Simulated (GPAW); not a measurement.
## Screening of a field by 1T-FeI2 monolayer

Aim: the dipole that a field along the normal induces in 1T-FeI2 monolayer.

Main program and level: GPAW 26.7.0; GPAW, PAW setups; layer in a repeated cell with vacuum, relaxation of atoms and in-plane cell, in the first sound run; inputs show where later runs differ.

### Step 1. Set-up

The cell holds 3 atoms: 2 I and 1 Fe. Cell: a = 3.708 Å, b = 3.708 Å, c = 17.171 Å, α = 90.0°, β = 90.0°, γ = 120.0°. Vacuum lies along c.

### Step 2. Relaxation

The atoms are relaxed first, since the surface dipole, and with it the work function, follows the positions of the outer layers.

Contents of run.py:

```python
import json
import numpy as np
from ase import Atoms
from ase.filters import FrechetCellFilter
from ase.optimize import BFGS
from gpaw import GPAW, PW

slab = Atoms(
    ['I', 'Fe', 'I'],
    positions=[
        [1.85398, 1.07040, 7.00000],
        [0.00000, 0.00000, 8.58553],
        [-0.00000, 2.14079, 10.17105]],
    cell=[[3.70796, 0.0, 0.0], [-1.85398, 3.21119, 0.0], [0.0, 0.0, 17.1711]],
    pbc=[True, True, True],
    magmoms=[0.0, 4.0, 0.0])

slab.calc = GPAW(mode=PW(600), xc='PBE', kpts={'size': (9, 9, 1), 'gamma': True},
                 occupations={'name': 'fermi-dirac', 'width': 0.05}, nbands='160%',
                 convergence={'density': 1e-05}, maxiter=200,
                 symmetry={'tolerance': 1e-3}, txt='slab.txt')
result = {}
# The in-plane cell is free; stress needs a cell that repeats along all three vectors
path = []
opt = BFGS(FrechetCellFilter(slab, mask=[1, 1, 0, 0, 0, 1]), maxstep=0.2)
opt.attach(lambda: path.append((slab.get_potential_energy(), slab.positions.tolist(), slab.get_forces().tolist())))
result['relaxed'] = bool(opt.run(fmax=0.02, steps=45))
result['path'] = path
result['cell'] = slab.cell.tolist()
print('in-plane lattice', slab.cell.cellpar().round(4)[[0, 1, 5]])
energy = slab.get_potential_energy()
fermi = slab.calc.get_fermi_level()
v = slab.calc.get_electrostatic_potential().mean((0, 1)) - fermi
n = slab.calc.get_pseudo_density().mean((0, 1))
L = slab.cell[2, 2]
z = np.arange(len(v)) * L / len(v)
low, high = slab.positions[:, 2].min(), slab.positions[:, 2].max()
below, above = np.interp([low - 4.8, high + 4.8], z, v)
slopes = [np.interp(x, z, np.gradient(v, z)) for x in (low - 4.8, high + 4.8)]
eps = np.array([[slab.calc.get_eigenvalues(k, s) for k in range(len(slab.calc.get_ibz_k_points()))]
                for s in range(slab.calc.get_number_of_spins())]) - fermi
top, bottom = eps[eps < 0].max(), eps[eps > 0].min()
dipole = slab.get_dipole_moment()[2]
print(f'energy {energy:.4f} eV, Fermi level {fermi:.4f} eV, dipole {dipole:.5f} e A')
print(f'potential 4.8 A off the faces, from the Fermi level: lower {below:.4f} eV, upper {above:.4f} eV')
print(f'slope of the potential there: lower {slopes[0]:.5f}, upper {slopes[1]:.5f} eV/A')
print(f'nearest levels on the mesh: {top:.4f} and {bottom:.4f} eV')
print('magnetic moment', round(slab.get_magnetic_moment(), 3))
result.update(energy=energy, fermi=fermi, dipole=dipole, below=below, above=above, slopes=slopes, edges=[top, bottom],
              z=z.tolist(), v=v.tolist(), n=n.tolist(), positions=slab.positions.tolist(),
              forces=slab.get_forces(apply_constraint=False).tolist(), moments=slab.get_magnetic_moments().tolist())
json.dump(result, open('result.json', 'w'))
```

Launch:

```console
> OMP_NUM_THREADS=1 OPENBLAS_NUM_THREADS=1 python run.py
```

The program printed:

```text
Step          Energy          fmax
BFGS:    0      -11.852997        1.741452
BFGS:    1      -11.968850        1.501426
BFGS:    2      -12.272009        0.325241
BFGS:    3      -12.280057        0.243824
BFGS:    4      -12.285001        0.281102
BFGS:    5      -12.293423        0.286356
BFGS:    6      -12.304199        0.217568
BFGS:    7      -12.311292        0.088914
BFGS:    8      -12.312828        0.026797
BFGS:    9      -12.312882        0.003427
in-plane lattice [  4.0324   4.0324 120.    ]
energy -12.3004 eV, Fermi level -1.2113 eV, dipole -0.00053 e A
potential 4.8 A off the faces, from the Fermi level: lower 4.9405 eV, upper 4.9424 eV
slope of the potential there: lower -0.00058, upper -0.00029 eV/A
nearest levels on the mesh: -0.0302 and 0.0102 eV
magnetic moment 4.0
```

Wall time 15 min (1 thread of Arm Neoverse V1, shared host); peak memory 0.48 GiB.

Numbers from this step:

```
dipole along the normal                    : -5.30e-4 e·Å
levels nearest the Fermi level on the mesh : -0.03025, 0.01025 eV from the Fermi level
site moments                               : 0.1312, 3.312, 0.1312 μB
sum of the site moments                    : 3.574 μB
```

Table of electrostatic potential energy of an electron (without an applied field's), less the Fermi level, planar mean by z:

| z (Å) | electrostatic potential energy of an electron (without an applied field's), less the Fermi level, planar mean (eV) |
| --- | --- |
| 0 | 4.94 |
| 1 | 4.94 |
| 2 | 4.94 |
| 3 | 4.94 |
| 4 | 4.93 |
| 5 | 4.77 |
| 6 | 1.77 |
| 7 | -15.7 |
| 8 | -2.95 |
| 9 | -4.27 |
| 10 | -13.9 |
| 11 | -0.169 |
| 12 | 4.67 |
| 13 | 4.93 |
| 14 | 4.94 |
| 15 | 4.94 |
| 16 | 4.94 |
| 17 | 4.94 |

The pseudo valence density, planar mean oscillates, so the rows of the table below give means over windows of 1.05 Å about each position, cut where the curve ends. Its maxima inside the range that stand out by 2 % of the span (Å: e/Å³): 6.5: 0.273, 7.5: 0.320, 8.6: 0.613, 9.6: 0.320, 10.7: 0.273. Its minima: 7.0: 0.140, 7.9: 0.280, 9.3: 0.280, 10.2: 0.140.

Table of pseudo valence density, planar mean by z; means over each step:

z (Å), pseudo valence density, planar mean (e/Å³) and a bar:
```
     2.63      0.000 
     3.68      0.000 
     4.73      0.005 
     5.78      0.096 #######
     6.83      0.215 ###############
     7.88      0.328 ########################
     8.93      0.418 ##############################
     9.98      0.234 #################
    11.03      0.174 ############
    12.08      0.016 #
    13.13      0.001 
    14.18      0.000
```

Site moment by atom:

| atom | site moment (μB) |
| --- | --- |
| I1 | 0.13 |
| Fe2 | 3.31 |
| I3 | 0.13 |

The relaxation lowered the energy of the cell by 0.459 eV (energies extrapolated to zero smearing; the optimiser's log prints free energies). The largest force left on a free atom is 0.0014 eV/Å.

### Step 3. The slab's potential

The work function is the vacuum plateau of the electrostatic potential less the Fermi level; a dipole layer lets the two faces have plateaus of their own.

This step: GPAW, PAW setups; slab in vacuum (GPAW 26.7.0).

The cell differs from the one that the last finished run ended in (c 17.171 → 17.228 Å).

Edit run.py of step 2 so:

```diff
@@ -3,4 +3,2 @@
 from ase import Atoms
-from ase.filters import FrechetCellFilter
-from ase.optimize import BFGS
 from gpaw import GPAW, PW
@@ -10,22 +8,15 @@
     positions=[
-        [1.85398, 1.07040, 7.00000],
-        [0.00000, 0.00000, 8.58553],
-        [-0.00000, 2.14079, 10.17105]],
-    cell=[[3.70796, 0.0, 0.0], [-1.85398, 3.21119, 0.0], [0.0, 0.0, 17.1711]],
-    pbc=[True, True, True],
+        [2.01620, 1.16406, 7.00000],
+        [0.00000, -0.00000, 8.61378],
+        [-0.00000, 2.32810, 10.22756]],
+    cell=[[4.03239, -0.0, 0.0], [-2.0162, 3.49215, 0.0], [0.0, 0.0, 17.2276]],
+    pbc=[True, True, False],
     magmoms=[0.0, 4.0, 0.0])
 
-slab.calc = GPAW(mode=PW(600), xc='PBE', kpts={'size': (9, 9, 1), 'gamma': True},
+slab.calc = GPAW(mode=PW(400), xc='PBE', kpts={'size': (9, 9, 1), 'gamma': True},
                  occupations={'name': 'fermi-dirac', 'width': 0.05}, nbands='160%',
                  convergence={'density': 1e-05}, maxiter=200,
+                 poissonsolver={'dipolelayer': 'xy'},
                  symmetry={'tolerance': 1e-3}, txt='slab.txt')
 result = {}
-# The in-plane cell is free; stress needs a cell that repeats along all three vectors
-path = []
-opt = BFGS(FrechetCellFilter(slab, mask=[1, 1, 0, 0, 0, 1]), maxstep=0.2)
-opt.attach(lambda: path.append((slab.get_potential_energy(), slab.positions.tolist(), slab.get_forces().tolist())))
-result['relaxed'] = bool(opt.run(fmax=0.02, steps=45))
-result['path'] = path
-result['cell'] = slab.cell.tolist()
-print('in-plane lattice', slab.cell.cellpar().round(4)[[0, 1, 5]])
 energy = slab.get_potential_energy()
```

The program printed:

```text
energy -12.1844 eV, Fermi level -1.2209 eV, dipole -0.00043 e A
potential 4.8 A off the faces, from the Fermi level: lower 4.9360 eV, upper 4.9423 eV
slope of the potential there: lower -0.00018, upper 0.00018 eV/A
nearest levels on the mesh: -0.0302 and 0.0102 eV
magnetic moment 4.0
```

It took 44 s on 1 thread; peak memory 0.25 GiB.

Numbers from this step:

```yaml
dipole_along_the_normal: -4.32e-4 e·Å
levels_nearest_the_fermi_level_on_the_mesh: -0.03021, 0.01017 eV from the Fermi level
upper_work_function: 4.942 eV
lower_work_function: 4.936 eV
site_moments: 0.1308, 3.310, 0.1308 μB
sum_of_the_site_moments: 3.572 μB
```

Electrostatic potential energy of an electron (without an applied field's), less the Fermi level, planar mean against z:

z (Å), electrostatic potential energy of an electron (without an applied field's), less the Fermi level, planar mean (eV) and a bar from the least value:
```
      0.0        4.9 ##############################
      0.5        4.9 ##############################
      1.0        4.9 ##############################
      1.5        4.9 ##############################
      2.0        4.9 ##############################
      2.5        4.9 ##############################
      3.0        4.9 ##############################
      3.5        4.9 ##############################
      4.0        4.9 ##############################
      4.5        4.9 ##############################
      5.0        4.8 ##############################
      5.5        4.3 #############################
      6.0        2.0 ##########################
      6.5       -6.0 ##############
      7.0      -15.8 
      7.5       -7.3 ############
      8.0       -2.9 ###################
      8.5       -7.4 ############
      9.0       -4.6 ################
      9.5       -3.7 #################
     10.0      -13.3 ####
     10.5      -11.8 ######
     11.0       -0.6 ######################
     11.5        3.6 ############################
     12.0        4.6 ##############################
     12.5        4.9 ##############################
     13.0        4.9 ##############################
     13.5        4.9 ##############################
     14.0        4.9 ##############################
     14.5        4.9 ##############################
     15.0        4.9 ##############################
     15.5        4.9 ##############################
     16.0        4.9 ##############################
     16.5        4.9 ##############################
     17.0        4.9 ##############################
```

The pseudo valence density, planar mean by z:

| z (Å) | pseudo valence density, planar mean (e/Å³) |
| --- | --- |
| 0.00 | 0 |
| 0.43 | 0 |
| 0.86 | 0 |
| 1.29 | 0 |
| 1.94 | 9.0e-7 |
| 2.37 | 3.2e-6 |
| 2.80 | 1.1e-5 |
| 3.23 | 4.0e-5 |
| 3.66 | 1.4e-4 |
| 4.09 | 5.1e-4 |
| 4.52 | 0.00180 |
| 4.95 | 0.00645 |
| 5.60 | 0.0429 |
| 6.03 | 0.134 |
| 6.46 | 0.270 |
| 6.89 | 0.151 |
| 7.32 | 0.270 |
| 7.75 | 0.298 |
| 8.18 | 0.326 |
| 8.83 | 0.490 |
| 9.26 | 0.280 |
| 9.69 | 0.320 |
| 10.12 | 0.160 |
| 10.55 | 0.242 |
| 10.98 | 0.210 |
| 11.41 | 0.0777 |
| 12.06 | 0.0122 |
| 12.49 | 0.00341 |
| 12.92 | 9.5e-4 |
| 13.35 | 2.7e-4 |
| 13.78 | 7.6e-5 |
| 14.21 | 2.2e-5 |
| 14.64 | 6.3e-6 |
| 15.07 | 2.0e-6 |
| 15.72 | 0 |
| 16.15 | 0 |
| 16.58 | 0 |
| 17.01 | 0 |

The potential is flat to 1.8e-4 eV/Å where it is read, so the vacuum is wide enough.

### Step 4. Field on

A uniform field along the normal polarises the slab; the atoms stay fixed, so this is the electronic response alone.

Edit run.py of step 3 so:

```diff
@@ -4,2 +4,3 @@
 from gpaw import GPAW, PW
+from gpaw.external import ConstantElectricField
 
@@ -19,2 +20,3 @@
                  poissonsolver={'dipolelayer': 'xy'},
+                 external=ConstantElectricField(-0.2, [0, 0, 1]),
                  symmetry={'tolerance': 1e-3}, txt='slab.txt')
```

The program printed:

```text
energy -12.1924 eV, Fermi level -1.2228 eV, dipole -0.08382 e A
potential 4.8 A off the faces, from the Fermi level: lower 4.4037 eV, upper 5.4808 eV
slope of the potential there: lower -0.00014, upper 0.00025 eV/A
nearest levels on the mesh: -0.0078 and 0.0214 eV
magnetic moment 4.0
```

It took 2.8 min on 1 thread; peak memory 0.36 GiB.

This step gave:

| Property | Result |
| --- | --- |
| dipole along the normal | -0.08382 e·Å |
| levels nearest the Fermi level on the mesh | -0.007841, 0.02136 eV from the Fermi level |
| site moments | 0.1331, 3.310, 0.1283 μB |
| sum of the site moments | 3.571 μB |
| potential below the slab, the applied field's own ramp left out | 4.404 eV from the Fermi level |
| potential above the slab, the applied field's own ramp left out | 5.481 eV from the Fermi level |

Electrostatic potential energy of an electron (without an applied field's), less the Fermi level, planar mean against z:

z (Å), electrostatic potential energy of an electron (without an applied field's), less the Fermi level, planar mean (eV) and a bar from the least value:
```
      0.0        4.9 #############################
      0.5        4.4 #############################
      1.0        4.4 #############################
      1.5        4.4 #############################
      2.0        4.4 #############################
      2.5        4.4 #############################
      3.0        4.4 #############################
      3.5        4.4 ############################
      4.0        4.4 ############################
      4.5        4.4 ############################
      5.0        4.3 ############################
      5.5        3.8 ############################
      6.0        1.6 #########################
      6.5       -6.4 #############
      7.0      -16.1 
      7.5       -7.5 ############
      8.0       -3.0 ##################
      8.5       -7.4 ############
      9.0       -4.5 ################
      9.5       -3.6 #################
     10.0      -13.1 ####
     10.5      -11.4 ######
     11.0       -0.1 ######################
     11.5        4.1 ############################
     12.0        5.2 ##############################
     12.5        5.4 ##############################
     13.0        5.5 ##############################
     13.5        5.5 ##############################
     14.0        5.5 ##############################
     14.5        5.5 ##############################
     15.0        5.5 ##############################
     15.5        5.5 ##############################
     16.0        5.5 ##############################
     16.5        5.5 ##############################
     17.0        5.3 ##############################
```

The dipole is now -0.0838 e Å, against -4.3e-4 in the run without a field.

### Step 5. In a field

Edit run.py of step 4 so:

```diff
@@ -20,3 +20,3 @@
                  poissonsolver={'dipolelayer': 'xy'},
-                 external=ConstantElectricField(-0.2, [0, 0, 1]),
+                 external=ConstantElectricField(-0.1, [0, 0, 1]),
                  symmetry={'tolerance': 1e-3}, txt='slab.txt')
```

The program printed:

```text
energy -12.1861 eV, Fermi level -1.2215 eV, dipole -0.04191 e A
potential 4.8 A off the faces, from the Fermi level: lower 4.6709 eV, upper 5.2094 eV
slope of the potential there: lower -0.00016, upper 0.00021 eV/A
nearest levels on the mesh: -0.0080 and 0.0214 eV
magnetic moment 4.0
```

Wall time 2.6 min (1 thread); peak memory 0.36 GiB.

This step gave:

```
dipole along the normal                                         : -0.04191 e·Å
levels nearest the Fermi level on the mesh                      : -0.007987, 0.02142 eV from the Fermi level
site moments                                                    : 0.1319, 3.310, 0.1295 μB
potential below the slab, the applied field's own ramp left out : 4.671 eV from the Fermi level
potential above the slab, the applied field's own ramp left out : 5.209 eV from the Fermi level
```

Electrostatic potential energy of an electron (without an applied field's), less the Fermi level, planar mean against z:

| z (Å) | electrostatic potential energy of an electron (without an applied field's), less the Fermi level, planar mean (eV) |
| --- | --- |
| 0.0 | 4.94 |
| 0.5 | 4.67 |
| 1.0 | 4.67 |
| 1.5 | 4.67 |
| 2.0 | 4.67 |
| 2.5 | 4.67 |
| 3.0 | 4.67 |
| 3.5 | 4.67 |
| 4.0 | 4.66 |
| 4.5 | 4.64 |
| 5.0 | 4.52 |
| 5.5 | 4.01 |
| 6.0 | 1.78 |
| 6.5 | -6.20 |
| 7.0 | -15.9 |
| 7.5 | -7.39 |
| 8.0 | -2.91 |
| 8.5 | -7.42 |
| 9.0 | -4.56 |
| 9.5 | -3.65 |
| 10.0 | -13.2 |
| 10.5 | -11.6 |
| 11.0 | -0.361 |
| 11.5 | 3.85 |
| 12.0 | 4.89 |
| 12.5 | 5.14 |
| 13.0 | 5.19 |
| 13.5 | 5.21 |
| 14.0 | 5.21 |
| 14.5 | 5.21 |
| 15.0 | 5.21 |
| 15.5 | 5.21 |
| 16.0 | 5.21 |
| 16.5 | 5.21 |
| 17.0 | 5.11 |

The dipole is now -0.0419 e Å, against -4.3e-4 in the run without a field.

### Step 6. In a field

Edit run.py of step 5 so:

```diff
@@ -20,3 +20,3 @@
                  poissonsolver={'dipolelayer': 'xy'},
-                 external=ConstantElectricField(-0.1, [0, 0, 1]),
+                 external=ConstantElectricField(-0.05, [0, 0, 1]),
                  symmetry={'tolerance': 1e-3}, txt='slab.txt')
```

The program printed:

```text
energy -12.1845 eV, Fermi level -1.2212 eV, dipole -0.02095 e A
potential 4.8 A off the faces, from the Fermi level: lower 4.8050 eV, upper 5.0742 eV
slope of the potential there: lower -0.00017, upper 0.00019 eV/A
nearest levels on the mesh: -0.0079 and 0.0214 eV
magnetic moment 4.0
```

The job ended after 2.8 min (1 thread; peak memory 0.36 GiB).

### Step 7. Field on

Edit run.py of step 6 so:

```diff
@@ -20,3 +20,3 @@
                  poissonsolver={'dipolelayer': 'xy'},
-                 external=ConstantElectricField(-0.05, [0, 0, 1]),
+                 external=ConstantElectricField(0.05, [0, 0, 1]),
                  symmetry={'tolerance': 1e-3}, txt='slab.txt')
```

The program printed:

```text
energy -12.1845 eV, Fermi level -1.2212 eV, dipole 0.02095 e A
potential 4.8 A off the faces, from the Fermi level: lower 5.0742 eV, upper 4.8050 eV
slope of the potential there: lower -0.00019, upper 0.00017 eV/A
nearest levels on the mesh: -0.0079 and 0.0214 eV
magnetic moment 4.0
```

Run time: 2.7 min. Hardware: 1 thread; peak memory 0.36 GiB.

### Step 8. Field on

Edit run.py of step 7 so:

```diff
@@ -20,3 +20,3 @@
                  poissonsolver={'dipolelayer': 'xy'},
-                 external=ConstantElectricField(0.05, [0, 0, 1]),
+                 external=ConstantElectricField(0.1, [0, 0, 1]),
                  symmetry={'tolerance': 1e-3}, txt='slab.txt')
```

The program printed:

```text
energy -12.1861 eV, Fermi level -1.2215 eV, dipole 0.04191 e A
potential 4.8 A off the faces, from the Fermi level: lower 5.2094 eV, upper 4.6709 eV
slope of the potential there: lower -0.00021, upper 0.00016 eV/A
nearest levels on the mesh: -0.0080 and 0.0214 eV
magnetic moment 4.0
```

Run time: 2.6 min. Hardware: 1 thread; peak memory 0.36 GiB.

The electrostatic potential energy of an electron (without an applied field's), less the Fermi level, planar mean by z:

| z (Å) | electrostatic potential energy of an electron (without an applied field's), less the Fermi level, planar mean (eV) |
| --- | --- |
| 0.0 | 4.94 |
| 0.5 | 5.21 |
| 1.0 | 5.21 |
| 1.5 | 5.21 |
| 2.0 | 5.21 |
| 2.5 | 5.21 |
| 3.0 | 5.21 |
| 3.5 | 5.21 |
| 4.0 | 5.20 |
| 4.5 | 5.17 |
| 5.0 | 5.05 |
| 5.5 | 4.51 |
| 6.0 | 2.24 |
| 6.5 | -5.82 |
| 7.0 | -15.6 |
| 7.5 | -7.19 |
| 8.0 | -2.81 |
| 8.5 | -7.40 |
| 9.0 | -4.62 |
| 9.5 | -3.81 |
| 10.0 | -13.5 |
| 10.5 | -12.0 |
| 11.0 | -0.787 |
| 11.5 | 3.37 |
| 12.0 | 4.38 |
| 12.5 | 4.61 |
| 13.0 | 4.66 |
| 13.5 | 4.67 |
| 14.0 | 4.67 |
| 14.5 | 4.67 |
| 15.0 | 4.67 |
| 15.5 | 4.67 |
| 16.0 | 4.67 |
| 16.5 | 4.67 |
| 17.0 | 4.77 |

The dipole is now 0.0419 e Å, against -4.3e-4 in the run without a field.

(Part 1 of 2 ends here.)

[Logs are printed without paths, hosts, clocks, repeated set-up lines and the standing remarks that a program may print on its own settings, such as how far it seeks lower states.]

[Hosts, paths, dates, database ids (printed as entryN), source tags and the programs' standing remarks are cut or masked in the printed files.]
